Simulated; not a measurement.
Computed results, one entry a study. Some values are withheld and marked by numbers in brackets.

The stack of 1T-PtSe2 under 1T-SnS2, shifted by two thirds of the diagonal under a gate. The cell holds 6 atoms: 2 Se, 1 Pt, 2 S and 1 Sn. Its edges and angles: a = 3.641 Å, b = 3.641 Å, c = 46.123 Å, α = 90.0°, β = 90.0°, γ = 120.0°. Regions: layer 1: 1T-PtSe2, 3 atoms (2 Se and 1 Pt); layer 2: 1T-SnS2, 3 atoms (2 S and 1 Sn). Vacuum lies along c. The calculation used plane-wave DFT, PBEsol-D3(BJ), built-in PAW (and 1 further level or step), with cutoff 420 eV, 48×48×1 k-mesh, Fermi-Dirac occupations, smearing width 0.02585 eV, 2 layers, stack of 1T-PtSe2 under 1T-SnS2, shifted by two thirds of the diagonal, gates one, above, added electrons 0, PAW set soft 2, distance from the layer to a gate 6 Å in one of its runs. The gap with uncharged gates is 0.301 eV and the gate voltage at 6×10¹³ holes per cm² is [1]. The gate voltage at 6×10¹³ electrons per cm² is +5.61 V. The total capacitance near 4×10¹³ holes per cm² are 1.50 µF/cm². It took 12 runs, 2.1 h in all on 4 threads of AMD EPYC 7571, shared host (the runs of this entry). The program's warnings: xc potential rough in thin density. Spin-orbit coupling is left out, which matters for the bands of elements this heavy.

**Question.** What are the withheld values?

[1] gate voltage at 6×10¹³ holes per cm² (1T-PtSe2 under 1T-SnS2, AC): -6.66 V. Putting 6×10¹³ holes per cm² on the layer takes -6.66 V on the gate; how far the Fermi level moves against the bands is taken for single layers without spin and with an even electron count alone.

[Hosts, paths, dates, database ids (printed as entryN), source tags and the programs' standing remarks are cut or masked in the printed files.]

[Maps of the electrostatic potential energy from the program leave out the sawtooth potential of an applied field or a dipole correction, so their vacuum need not be flat; planar profiles and work functions include it.]
